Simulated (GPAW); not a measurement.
## InRh (Pm-3m): the In K absorption edge

What does one-electron theory with a core hole give for the In K edge of InRh (Pm-3m)?

Main program and level: GPAW 26.7.0; X-ray absorption from dipole matrix elements to empty bands, plane-wave PAW LDA.

## 1. The starting structure

Symmetry: Pm-3m, No. 221, cubic system. Conventional cell: a = 3.196 Å, b = 3.196 Å, c = 3.196 Å, α = 90.00°, β = 90.00°, γ = 90.00°. Nearest to In lie 8 Rh at 2.77 Å. Nearest to Rh lie 8 In at 2.77 Å. Farther neighbours are not listed.

As a file:

```cif
data_structure
_symmetry_space_group_name_H-M 'P 1'
_symmetry_Int_Tables_number 1
_cell_length_a 3.1960
_cell_length_b 3.1960
_cell_length_c 3.1960
_cell_angle_alpha 90.000
_cell_angle_beta 90.000
_cell_angle_gamma 90.000
_cell_volume 32.65
loop_
_atom_site_label
_atom_site_type_symbol
_atom_site_fract_x
_atom_site_fract_y
_atom_site_fract_z
_atom_site_occupancy
In1 In 0.50000 0.50000 0.50000 1
Rh2 Rh 0.00000 0.00000 0.00000 1
```

## 2. The field without a hole

A plain self-consistent run shows whether there is a gap, which decides the set-up of the core-hole run.

File scf.py:

```python
import numpy as np
from ase import Atoms
from ase.parallel import parprint, paropen
from gpaw import GPAW, PW, FermiDirac, Mixer, MixerDif, setup_paths
from gpaw.test import gen
setup_paths.insert(0, '.')
gen('In', name='nch1s', xcname='LDA', corehole=(1, 0, 0), write_xml=True)
from gpaw.mpi import world
world.barrier()

atoms = Atoms('InRh',
    cell=[[3.196, 0, 0],
     [0, 3.196, 0],
     [0, 0, 3.196]],
    scaled_positions=[[0.5, 0.5, 0.5],
     [0, 0, 0]],
    pbc=True)
atoms.calc = calc = GPAW(legacy_gpaw=True, mode=PW(430, force_complex_dtype=True), xc='LDA', setups={0: 'nch1s'},
    kpts={'size': (8, 8, 8), 'gamma': True}, occupations=FermiDirac(0.05),
    charge=0, mixer=Mixer(0.1, 5, 50), maxiter=150,
    convergence={'density': 0.0001, 'eigenstates': 1e-6}, txt='scf.txt')
energy = atoms.get_potential_energy() + calc.get_reference_energy()
ef = calc.get_fermi_level()
out = dict(energy=energy, fermi=ef, forces=atoms.get_forces().tolist())
parprint(f'all-electron energy {energy:.4f} eV, Fermi level {ef:.4f} eV')
ev = np.array([[calc.get_eigenvalues(k, s) for k in range(len(calc.get_ibz_k_points()))] for s in range(calc.get_number_of_spins())])
out['homo'], out['lumo'], out['counts'] = ev[ev < ef].max(), ev[ev > ef].min(), sorted(set((ev < ef).sum((0, 2)).tolist()))
out['filled'] = (ev[:, 0] < ef).sum(1).tolist()
import json
with paropen('out.json', 'w') as f:
    json.dump(out, f)
```

Run with:

```console
$ OMP_NUM_THREADS=1 mpirun -n 4 gpaw python scf.py
```

Numbers of over 12 decimals in the logs are rounded to 6 here.

What it wrote:

```text
Input parameters:
  convergence: {density: 0.0001,
                eigenstates: 1e-06}
  kpts: {gamma: True,
         size: (8, 8, 8)}
  maxiter: 150
  mixer: {backend: pulay,
          beta: 0.1,
          method: separate,
          nmaxold: 5,
          weight: 50}
  mode: {ecut: 430.0,
         force_complex_dtype: True,
         name: pw}
  occupations: {fixmagmom: False,
                name: fermi-dirac,
                width: 0.05}
  setups: {0: nch1s}

Initialize ...

[... PAW data sets ...]

Reference energy: -289843.420655  # eV

Spin-paired calculation

[... convergence settings ...]
Symmetries present (total): 48
  [... symmetry matrices ...]

512 k-points: 8 x 8 x 8 Monkhorst-Pack grid + [1/16,1/16,1/16]
35 k-points in the irreducible part of the Brillouin zone
       k-points in crystal coordinates                weights
   0:     0.00000000    0.00000000    0.00000000          1/512
   1:     0.12500000    0.00000000    0.00000000          6/512
   2:     0.12500000    0.12500000    0.00000000         12/512
   3:     0.12500000    0.12500000    0.12500000          8/512
   4:     0.25000000    0.00000000    0.00000000          6/512
   5:     0.25000000    0.12500000    0.00000000         24/512
   6:     0.25000000    0.12500000    0.12500000         24/512
   7:     0.25000000    0.25000000    0.00000000         12/512
   8:     0.25000000    0.25000000    0.12500000         24/512
   9:     0.25000000    0.25000000    0.25000000          8/512
          ...
  34:     0.50000000    0.50000000    0.50000000          1/512

Wave functions: Plane wave expansion
  Cutoff energy: 430.000 eV
  Number of coefficients (min, max): 642, 691
  Pulay-stress correction: 0.000000 eV/Ang^3 (de/decut=0.000000)
  Using FFTW library
  Wavefunction extrapolation:
    Improved wavefunction reuse through dual PAW basis

Occupation numbers: Fermi-Dirac:
  width: 0.0500  # eV

Eigensolver
   Davidson(niter=2)

Densities:
  Coarse grid: 16*16*16 grid
  Fine grid: 32*32*32 grid
  Total Charge: 0.000000

Density mixing:
  Method: separate
  Backend: pulay
  Linear mixing parameter: 0.1
  old densities: 5
  Width of damping distribution: 1.1
  Damping of long wavelength oscillations: 50

[... Hamiltonian set-up ...]
Number of atoms: 2
Number of atomic orbitals: 21
Number of bands in calculation: 21
Number of valence electrons: 28
Bands to converge: occupied

... initialized

Initializing position-dependent things.

Density initialized from atomic densities
Creating initial wave functions:
  21 bands from LCAO basis set

Positions:
   0 In     1.598000    1.598000    1.598000    ( 0.0000,  0.0000,  0.0000)
   1 Rh     0.000000    0.000000    0.000000    ( 0.0000,  0.0000,  0.0000)

Unit cell:
           periodic     x           y           z      points  spacing
  1. axis:    yes    3.196000    0.000000    0.000000    16     0.1998
  2. axis:    yes    0.000000    3.196000    0.000000    16     0.1998
  3. axis:    yes    0.000000    0.000000    3.196000    16     0.1998

  Lengths:   3.196000   3.196000   3.196000
  Angles:   90.000000  90.000000  90.000000

Effective grid spacing dv^(1/3) = 0.1998

iter:   1   -13.331974
iter:   2   -13.239062   -1.78  -1.46
iter:   3   -13.041976   -1.92  -1.51
iter:   4   -13.248418   -2.06  -1.93
iter:   5   -13.013592   -2.01  -1.71
iter:   6   -13.015184   -3.74  -2.48
iter:   7   -13.011132c  -3.71  -2.48
iter:   8   -13.008828c  -3.19  -2.66
iter:   9   -13.003832c  -4.31  -2.47
iter:  10   -13.002556c  -4.63  -2.67
iter:  11   -13.001761c  -4.29  -2.81
iter:  12   -13.001364c  -5.56  -3.31
iter:  13   -13.001195c  -5.58  -3.55
iter:  14   -13.001184c  -5.69  -3.65
iter:  15   -13.001185c  -7.26c -3.91
iter:  16   -13.001201c  -6.40c -3.89
iter:  17   -13.001175c  -6.24c -4.01c

Converged after 17 iterations.

Dipole moment: (-0.000000, 0.000000, -0.000000) |e|*Ang

Energy contributions relative to reference atoms: (reference = -289843.420655)

Kinetic:        +14.520302
Potential:      -13.090628
External:        +0.000000
XC:             -14.417881
Entropy (-ST):   -0.010852
Local:           -0.007542
SIC:             +0.000000
--------------------------
Free energy:    -13.006601
Extrapolated:   -13.001175

Showing only first 2 kpts
 Kpt  Band  Eigenvalues  Occupancy
  0    12      9.59259    2.00000
  0    13      9.59259    2.00000
  0    14     15.26241    0.00000
  0    15     15.26241    0.00000

  1    12      9.31603    2.00000
  1    13      9.57576    2.00000
  1    14     13.90105    0.00000
  1    15     15.87176    0.00000

Fermi level: 10.79586

No gap
No difference between direct/indirect transitions

Forces in eV/Ang:
  0 In    0.00000    0.00000    0.00000
  1 Rh   -0.00000    0.00000    0.00000
Scalar-relativistic atomic LDA calculation for In (Indium, Z=49)
Core hole in 1s state (1s occupation: 2.0)
750 radial gridpoints.
|------------------------------------------------|
|------------------------------------------------|
[... the atom generator's iteration count ...]

Energy contributions:
-------------------------
Kinetic:    +6115.706985
XC:          -154.227029
Potential: -11835.281838
-------------------------
Total:      -5873.801881

state      eigenvalue         ekin         rmax
-----------------------------------------------
1s^2.0 : -1017.581163  1293.631098        0.019
2s^2.0 :  -152.446255   268.061049        0.109
2p^6.0 :  -137.031768   255.000706        0.087
3s^2.0 :   -28.909165    75.654698        0.316
3p^6.0 :   -23.842856    70.276235        0.309
3d^10.0:   -15.913640    63.755979        0.258
4s^2.0 :    -4.386138    20.023956        0.769
4p^6.0 :    -2.868927    16.821852        0.815
4d^10.0:    -0.688051    10.519707        0.931
5s^2.0 :    -0.311406     2.273089        2.145
5p^1.0 :    -0.099218     1.069591        2.831
-----------------------------------------------
(units: Bohr and Hartree)

Generating PAW setup
Kinetic energy of the core from tauc = 6169.397021903887
Cutoffs:
rc(s)=2.240
rc(p)=2.350
rc(d)=2.170
rc(vbar)=2.230
rc(comp)=2.150
rc(nct)=2.350

Kinetic energy of the core states: 6004.894149
Charge: 0.0
Core electrons: 36.0
Valence electrons: 13.0
Pseudo-core charge: 0.566428
Shape function alpha=2.163
Pseudo-electron charge 6.831912
state    eigenvalue         norm
--------------------------------
5s(2) :    -0.311406     1.087807
*s    :     0.688594
5p(1) :    -0.099218     1.008179
*p    :     0.900782
4d(10):    -0.688051     0.308169
*d    :     0.311949
--------------------------------

Diagonalizing with gridspacing h=0.050

state   all-electron     PAW
-------------------------------
5s:      -0.311406    -0.312130
5p:      -0.099218    -0.099945
4d:      -0.688051    -0.689005
*f:                    0.063553
-------------------------------
all-electron energy -289856.4218 eV, Fermi level 10.7959 eV
```

Run time: 5.2 s. Hardware: 4 MPI ranks of AMD EPYC 9R14 (Zen 4), shared host; peak memory 0.17 GiB; 20 s of CPU time.

The mesh shows no gap, so the system is treated as a metal and the core electron is put at the Fermi level (neutral cell).

## 3. Spectrum without a core hole, In atom 1

Without a hole the spectrum is the empty density of states of the right symmetry on the absorber, weighted by matrix elements. It needs only the small cell and serves as the baseline. The data set with a hole of occupation 0 only carries the core orbital.

The absorber has 8 Rh at 2.77 Å and 6 In at 3.20 Å (cube and octahedron, as in bcc, site symmetry m-3m).

File xas.py:

```python
import numpy as np
from ase import Atoms
from ase.parallel import parprint, paropen
from gpaw import GPAW, PW, FermiDirac, Mixer, MixerDif, setup_paths
from gpaw.test import gen
setup_paths.insert(0, '.')
gen('In', name='nch1s', xcname='LDA', corehole=(1, 0, 0), write_xml=True)
from gpaw.mpi import world
world.barrier()

atoms = Atoms('InRh',
    cell=[[3.196, 0, 0],
     [0, 3.196, 0],
     [0, 0, 3.196]],
    scaled_positions=[[0.5, 0.5, 0.5],
     [0, 0, 0]],
    pbc=True)
atoms.calc = calc = GPAW(legacy_gpaw=True, mode=PW(430, force_complex_dtype=True), xc='LDA', setups={0: 'nch1s'},
    kpts={'size': (11, 11, 11), 'gamma': True}, occupations=FermiDirac(0.1),
    charge=0, mixer=Mixer(0.1, 5, 50), maxiter=150,
    convergence={'density': 0.0001, 'eigenstates': 1e-6}, txt='scf.txt')
energy = atoms.get_potential_energy() + calc.get_reference_energy()
ef = calc.get_fermi_level()
out = dict(energy=energy, fermi=ef, forces=atoms.get_forces().tolist())
parprint(f'all-electron energy {energy:.4f} eV, Fermi level {ef:.4f} eV')
ev = np.array([[calc.get_eigenvalues(k, s) for k in range(len(calc.get_ibz_k_points()))] for s in range(calc.get_number_of_spins())])
out['homo'], out['lumo'], out['counts'] = ev[ev < ef].max(), ev[ev > ef].min(), sorted(set((ev < ef).sum((0, 2)).tolist()))
out['filled'] = (ev[:, 0] < ef).sum(1).tolist()

from ase.units import Ha
from gpaw.xas import dipole_matrix_elements
nb = int(calc.get_number_of_electrons() / 2) + 28
top = nb
nscf = calc.fixed_density(kpts={'size': (8, 8, 8), 'gamma': True},
    convergence={'eigenstates': 1.0}, txt='nscf.txt')
nscf.diagonalize_full_hamiltonian(nbands=nb)
cell = atoms.cell.array
ops = [cell.T @ U.T @ np.linalg.inv(cell.T) for U in nscf.wfs.kd.symmetry.op_scc]
E = np.arange(-25, 34, 0.1)
fwhm = np.interp(E, [4, 25], [7.91, 7.91])
Y, X, zero, highest = 0, 0, 1e9, 1e9
for spin in range(nscf.get_number_of_spins()):
    wfs = nscf.wfs
    mine = wfs.bd.get_slice()  # this rank's bands
    A = dipole_matrix_elements(wfs.setups[0])
    eps = np.zeros((wfs.kd.nibzkpts, nb))
    d = np.zeros((3, A.shape[1], wfs.kd.nibzkpts, nb), complex)
    for kpt in wfs.kpt_u:
        if kpt.s == spin and 0 in kpt.P_ani:
            eps[kpt.k, mine] = kpt.eps_n * Ha
            d[:, :, kpt.k, mine] = (kpt.weight * wfs.nspins / 2) ** 0.5 * np.inner(A, kpt.P_ani[0])
    world.sum(eps)
    world.sum(d)
    T = np.einsum('amkn,bmkn->abkn', d, d.conj()).real
    T = sum(np.einsum('ai,ijkn,bj->abkn', R, T, R) for R in ops) / len(ops)
    empty = eps > ef
    zero, highest = min(zero, eps[empty].min()), min(highest, eps[:, top - 1].min())
    lines = [(eps, T, empty)] if spin == 0 else lines + [(eps, T, empty)]
for eps, T, empty in lines:
    f = np.einsum('aakn->akn', T).reshape(3, -1)
    x = eps.ravel() - zero
    w = np.interp(x, E, fwhm) / 2.35482
    g = np.exp(-0.5 * ((E[:, None] - x) / w) ** 2) / (w * (2 * np.pi) ** 0.5)
    Y = Y + (f * empty.ravel()) @ g.T
    X = X + (f * ~empty.ravel()) @ g.T
out.update(E=E.round(2).tolist(), xas=Y.tolist(), xes=X.tolist(), zero=zero, valid=highest - zero, nk=len(eps), nb=nb)
for i in range(0, len(E), 10):
    parprint(f'{E[i]:7.2f}', *(f'{v:10.3e}' for v in Y[:, i]))
import json
with paropen('out.json', 'w') as f:
    json.dump(out, f)
```

Run with:

```console
$ OMP_NUM_THREADS=1 mpirun -n 4 gpaw python xas.py
```

What it wrote:

```text
Input parameters:
  convergence: {density: 0.0001,
                eigenstates: 1e-06}
  kpts: {gamma: True,
         size: (11, 11, 11)}
  maxiter: 150
  mixer: {backend: pulay,
          beta: 0.1,
          method: separate,
          nmaxold: 5,
          weight: 50}
  mode: {ecut: 430.0,
         force_complex_dtype: True,
         name: pw}
  occupations: {fixmagmom: False,
                name: fermi-dirac,
[...]
*d    :     0.311949
--------------------------------

Diagonalizing with gridspacing h=0.050

state   all-electron     PAW
-------------------------------
5s:      -0.311406    -0.312130
5p:      -0.099218    -0.099945
4d:      -0.688051    -0.689005
*f:                    0.063553
-------------------------------
all-electron energy -289856.4158 eV, Fermi level 10.7592 eV
[...]
32.00  1.807e-08  1.807e-08  1.807e-08
  33.00  1.764e-08  1.764e-08  1.764e-08
[key lines of the parts left out:]
Converged after 17 iterations.
Dipole moment: (0.000000, 0.000000, -0.000000) |e|*Ang
Free energy:    -13.012678
Fermi level: 10.75920
```

Run time: 9 s. Hardware: 4 MPI ranks; peak memory 0.24 GiB; 35 s of CPU time.

The In K spectrum, In atom 1, no core hole (energy from the lowest empty level; intensity scaled to a mean of 1 over the first 20 eV):

```csv
E (eV),intensity
-2.0,0.19
-1.0,0.27
0.0,0.38
1.0,0.50
2.0,0.63
3.0,0.77
4.0,0.91
5.0,1.04
6.0,1.14
7.0,1.22
8.0,1.26
9.0,1.26
10.0,1.24
11.0,1.20
12.0,1.15
13.0,1.10
14.0,1.05
15.0,1.01
16.0,0.97
17.0,0.95
18.0,0.93
19.0,0.93
20.0,0.93
21.0,0.93
22.0,0.94
23.0,0.96
24.0,0.97
25.0,0.99
26.0,1.01
27.0,1.03
28.0,1.05
29.0,1.05
30.0,1.05
31.0,1.04
32.0,1.02
```

Main maxima below 30 eV (height): 8.8 eV (1.27) and 29.2 eV (1.05). A K edge sees empty p states on the absorber.

The same matrix elements for filled bands give the In K emission of In atom 1 (ground-state approximation; energy from the lowest empty level, largest value 1):

```csv
E (eV),emission
-24.00,0.00
-23.25,0.00
-22.50,0.00
-21.75,0.00
-21.00,0.00
-20.25,0.00
-19.50,0.00
-18.75,0.00
-18.00,0.00
-17.25,0.01
-16.50,0.01
-15.75,0.01
-15.00,0.02
-14.25,0.03
-13.50,0.04
-12.75,0.06
-12.00,0.09
-11.25,0.13
-10.50,0.19
-9.75,0.26
-9.00,0.35
-8.25,0.46
-7.50,0.58
-6.75,0.70
-6.00,0.81
-5.25,0.90
-4.50,0.97
-3.75,1.00
-3.00,0.99
-2.25,0.94
-1.50,0.85
-0.75,0.74
0.00,0.62
0.75,0.49
1.50,0.38
2.25,0.28
3.00,0.20
```

Emission maxima: -3.6 eV (1.00).

## 4. Reference energy of the supercell

The photon energy needs a difference of total energies, so the cell and mesh of the coming hole run are first run without a hole.

scf.py, as its differences from that of step 2:

```diff
@@ -10,11 +10,17 @@
 
-atoms = Atoms('InRh',
-    cell=[[3.196, 0, 0],
-     [0, 3.196, 0],
-     [0, 0, 3.196]],
-    scaled_positions=[[0.5, 0.5, 0.5],
-     [0, 0, 0]],
+atoms = Atoms('In4Rh4',
+    cell=[[3.196, 3.196, 3.196],
+     [-3.196, 3.196, -3.196],
+     [-3.196, 3.196, 3.196]],
+    scaled_positions=[[0.5, 0, 0],
+     [0, 0.5, 0],
+     [0.5, 0.5, 0.5],
+     [0, 0, 0.5],
+     [0, 0, 0],
+     [0.5, 0.5, 0],
+     [0, 0.5, 0.5],
+     [0.5, 0, 0.5]],
     pbc=True)
 atoms.calc = calc = GPAW(legacy_gpaw=True, mode=PW(430, force_complex_dtype=True), xc='LDA', setups={0: 'nch1s'},
-    kpts={'size': (8, 8, 8), 'gamma': True}, occupations=FermiDirac(0.05),
+    kpts={'size': (6, 6, 6), 'gamma': True}, occupations=FermiDirac(0.1),
     charge=0, mixer=Mixer(0.1, 5, 50), maxiter=150,
```

Run with:

```console
$ OMP_NUM_THREADS=1 mpirun -n 4 gpaw python scf.py
```

What it wrote:

```text
Input parameters:
  convergence: {density: 0.0001,
                eigenstates: 1e-06}
  kpts: {gamma: True,
         size: (6, 6, 6)}
  maxiter: 150
  mixer: {backend: pulay,
          beta: 0.1,
          method: separate,
          nmaxold: 5,
          weight: 50}
  mode: {ecut: 430.0,
         force_complex_dtype: True,
         name: pw}
  occupations: {fixmagmom: False,
                name: fermi-dirac,
[...]
*s    :     0.688594
5p(1) :    -0.099218     1.008179
*p    :     0.900782
4d(10):    -0.688051     0.308169
*d    :     0.311949
--------------------------------

Diagonalizing with gridspacing h=0.050

state   all-electron     PAW
-------------------------------
5s:      -0.311406    -0.312130
5p:      -0.099218    -0.099945
4d:      -0.688051    -0.689005
*f:                    0.063553
-------------------------------
all-electron energy -1159425.7120 eV, Fermi level 10.7435 eV
[key lines of the parts left out:]
Converged after 13 iterations.
Dipole moment: (0.000000, -0.000000, 0.000000) |e|*Ang
Free energy:    -52.085859
Fermi level: 10.74350
```

It took 27 s on 4 MPI ranks; peak memory 0.27 GiB; 1.8 min of CPU time.

Reference energy: -1159425.712 eV with the cores included.

[end of part 1 of 3]

[Banner, clock and machine lines of the logs are left out without a mark of their own.]

[Logs are printed without paths, hosts, clocks, repeated set-up lines and the standing remarks that a program may print on its own settings, such as how far it seeks lower states.]

[Hosts, paths, dates, database ids (printed as entryN), source tags and the programs' standing remarks are cut or masked in the printed files.]

[Lists of maxima count a maximum above −3 eV only where it reaches 4 % of the highest in the window and stands out from its surroundings by 2 % of it (1.5 % where it reaches 55 %); shoulders and weaker maxima are passed over, and of the rest the first, up to two pre-edge ones and the few strongest are named.]
